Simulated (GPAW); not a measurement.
## 1 ML Cr on Cu(111), fcc site, 1 substrate layers: which magnetic order is lowest

Wanted: the moments of 1 ML Cr on Cu(111), fcc site, 1 substrate layers and the energy of each order that was tried.

Program: GPAW 26.7.0. Level of theory: LDA; plane waves with GPAW's PAW setups, scalar-relativistic. Results are calculated unless marked as measured.

This is a report of a sequence of runs, with most program output left out.

### Step 1. The structure

The cell holds 2 atoms: 1 Cu and 1 Cr. Its edges and angles: a = 2.556 Å, b = 2.556 Å, c = 16.089 Å, α = 90.0°, β = 90.0°, γ = 120.0°. pseudomorphic film on the substrate's lattice, hard-sphere layer spacings, unrelaxed, 14 A of vacuum. Vacuum lies along c.

The settings of this session are not all sound (see the inputs), so it shows what such settings give, not the properties of the crystal.

### Step 2. Run 1 (ferro +)

Parallel moments need no larger cell; this start tests for a ferromagnetic state only.

order1.py

```python
import json
import numpy as np
from ase import Atoms
from ase.parallel import paropen, parprint
from gpaw import GPAW

atoms = Atoms(['Cu', 'Cr'],
    cell=[[2.556191, 0.0, 0.0],
         [-1.278096, 2.213726, 0.0],
         [0.0, 0.0, 16.089453]],
    scaled_positions=[[0.0, 0.0, 0.435068],
         [0.666667, 0.333333, 0.564932]],
    pbc=True,
    magmoms=[0.0, 2.5])
atoms.calc = GPAW(mode={'name': 'pw', 'ecut': 550},
    xc='LDA',
    kpts={'size': (12, 12, 1), 'gamma': True},
    occupations={'name': 'fermi-dirac', 'width': 0.05},
    convergence={'density': 0.001, 'energy': 1e-05},
    maxiter=200,
    symmetry={'tolerance': 1e-4},
    txt='order1.txt')
e = atoms.get_potential_energy(force_consistent=True)
res = {'free_energy': e, 'energy_sigma0': atoms.get_potential_energy(), 'fermi_energy': atoms.calc.get_fermi_level()}
res['moments'] = atoms.get_magnetic_moments().tolist()
res['total'] = atoms.get_magnetic_moment()
parprint('site moments (muB):', np.round(res['moments'], 3))
parprint(f"total moment: {res['total']:.3f} muB")
parprint(f'free energy: {e:.6f} eV')
atoms.calc.write('order1.gpw')
with paropen('results.json', 'w') as f:
    json.dump(res, f)
```

Started as:

```sh
$ OMP_NUM_THREADS=1 mpirun -n 2 gpaw python order1.py > order1.log
```

Wall time 33 s (2 MPI ranks of Intel Xeon Platinum 8559C (Emerald Rapids), shared host); peak memory 0.43 GiB.

This step gave:

```
final state : non-magnetic
```

After 27 cycles the seed has died away: no moment is left.

### Step 3. Start 2: antiferro q=(0,1/2,0) +-

An opposed order shows whether the pairs that it reverses prefer unlike signs.

The cell is doubled to 4 atoms to hold this order. Its mesh is chosen so that both cells sample the same points.

order2.py

```python
import json
import numpy as np
from ase import Atoms
from ase.parallel import paropen, parprint
from gpaw import GPAW

atoms = Atoms(['Cu', 'Cu', 'Cr', 'Cr'],
    cell=[[2.556191, 0.0, 0.0],
         [-2.556192, 4.427452, 0.0],
         [0.0, 0.0, 16.089453]],
    scaled_positions=[[0.0, 0.0, 0.435068],
         [0.0, 0.5, 0.435068],
         [0.666667, 0.1666665, 0.564932],
         [0.666667, 0.6666665, 0.564932]],
    pbc=True,
    magmoms=[0.0, 0.0, 2.5, -2.5])
atoms.calc = GPAW(mode={'name': 'pw', 'ecut': 550},
    xc='LDA',
    kpts={'size': (12, 6, 1), 'gamma': True},
    occupations={'name': 'fermi-dirac', 'width': 0.05},
    convergence={'density': 0.001, 'energy': 1e-05},
    maxiter=200,
    symmetry={'tolerance': 1e-4},
    txt='order2.txt')
e = atoms.get_potential_energy(force_consistent=True)
res = {'free_energy': e, 'energy_sigma0': atoms.get_potential_energy(), 'fermi_energy': atoms.calc.get_fermi_level()}
res['moments'] = atoms.get_magnetic_moments().tolist()
res['total'] = atoms.get_magnetic_moment()
parprint('site moments (muB):', np.round(res['moments'], 3))
parprint(f"total moment: {res['total']:.3f} muB")
parprint(f'free energy: {e:.6f} eV')
atoms.calc.write('order2.gpw')
with paropen('results.json', 'w') as f:
    json.dump(res, f)
```

Started as:

```sh
$ OMP_NUM_THREADS=1 mpirun -n 2 gpaw python order2.py > order2.log
```

Wall time 4 min (2 MPI ranks); peak memory 0.7 GiB.

Spin moment in the augmentation sphere by atom:

```
atom  spin moment in the augmentation sphere (μB)
 Cu1                                         0.01
 Cu2                                        -0.01
 Cr3                                         2.18
 Cr4                                        -2.18
```

Read from the output:

| Property | Result |
| --- | --- |
| magnetization | 0 μB |
| final state | antiferromagnetic |

It lies 106 meV a seeded atom under the first start, and its largest moment is 2.18 μB against 1.2e-5 μB.

### Step 4. Run 3 (no spin polarisation)

This run holds no moments, which gives a state to set the others against.

nospin.py

```python
import json
import numpy as np
from ase import Atoms
from ase.parallel import paropen, parprint
from gpaw import GPAW

atoms = Atoms(['Cu', 'Cr'],
    cell=[[2.556191, 0.0, 0.0],
         [-1.278096, 2.213726, 0.0],
         [0.0, 0.0, 16.089453]],
    scaled_positions=[[0.0, 0.0, 0.435068],
         [0.666667, 0.333333, 0.564932]],
    pbc=True)
atoms.calc = GPAW(mode={'name': 'pw', 'ecut': 550},
    xc='LDA',
    kpts={'size': (12, 12, 1), 'gamma': True},
    occupations={'name': 'fermi-dirac', 'width': 0.05},
    convergence={'density': 0.001, 'energy': 1e-05},
    maxiter=200,
    symmetry={'tolerance': 1e-4},
    txt='nospin.txt')
e = atoms.get_potential_energy(force_consistent=True)
res = {'free_energy': e, 'energy_sigma0': atoms.get_potential_energy(), 'fermi_energy': atoms.calc.get_fermi_level()}
parprint(f'free energy: {e:.6f} eV')
atoms.calc.write('nospin.gpw')
with paropen('results.json', 'w') as f:
    json.dump(res, f)
```

Started as:

```sh
$ OMP_NUM_THREADS=1 mpirun -n 2 gpaw python nospin.py > nospin.log
```

The job ended after 15 s (2 MPI ranks; peak memory 0.38 GiB; 29 s of CPU time).

This step gave:

- final state: non-magnetic (no spin polarisation)

It ends in the same state without moments as the first start; the 6.1e-6 meV between them is numerical noise.

### Step 5. Ranking

These are free energies at a smearing of 0.05 eV, so its entropy term is in the differences. They are divided by the number of seeded atoms, so that cells of unlike size compare. Wavevectors q in the names are fractions of the reciprocal vectors of the first run's cell.

Orders:

```
                   start        final state  typed order kept  energy over the lowest (meV a seeded atom)  largest site moment (μB)  net moment (μB a primitive cell)  mesh matched  CPU time (s)
                 ferro +       non-magnetic                no                                       105.7                         0                                 0           yes            66
antiferro q=(0,1/2,0) +-  antiferromagnetic               yes                                           0                      2.18                                 0           yes           485
    no spin polarisation       non-magnetic                 -                                       105.7                         0                                 0           yes         29.46
```

### Step 6. Summary of results

```
lowest state found                 : antiferromagnetic (typed antiferro q=(0,1/2,0) +-)
largest site moment                : 2.18 μB
next state                         : non-magnetic, 106 meV a seeded atom higher
energy gained by spin polarisation : 106 meV a seeded atom
```

In words: The lowest state found is antiferromagnetic, reached from the start antiferro q=(0,1/2,0) +-, with moments up to 2.18 μB. 1 start left the typed pattern (a sign turned or a seeded moment died), so such an energy belongs to the state reached, not the one typed. Only 3 starts are shown; other collinear patterns, canted and longer-period orders are not.

[Logs and program files are shortened in this print: banners, set-up blocks, solver, clock and traceback lines can be left out without a mark of their own.]

[Logs are printed without paths, hosts, clocks, repeated set-up lines and the standing remarks that a program may print on its own settings, such as how far it seeks lower states.]

[Hosts, paths, dates, database ids (printed as entryN), source tags and the programs' standing remarks are cut or masked in the printed files.]

[Where a cell is said to come from a database of computed structures, the database is the Materials Project.]
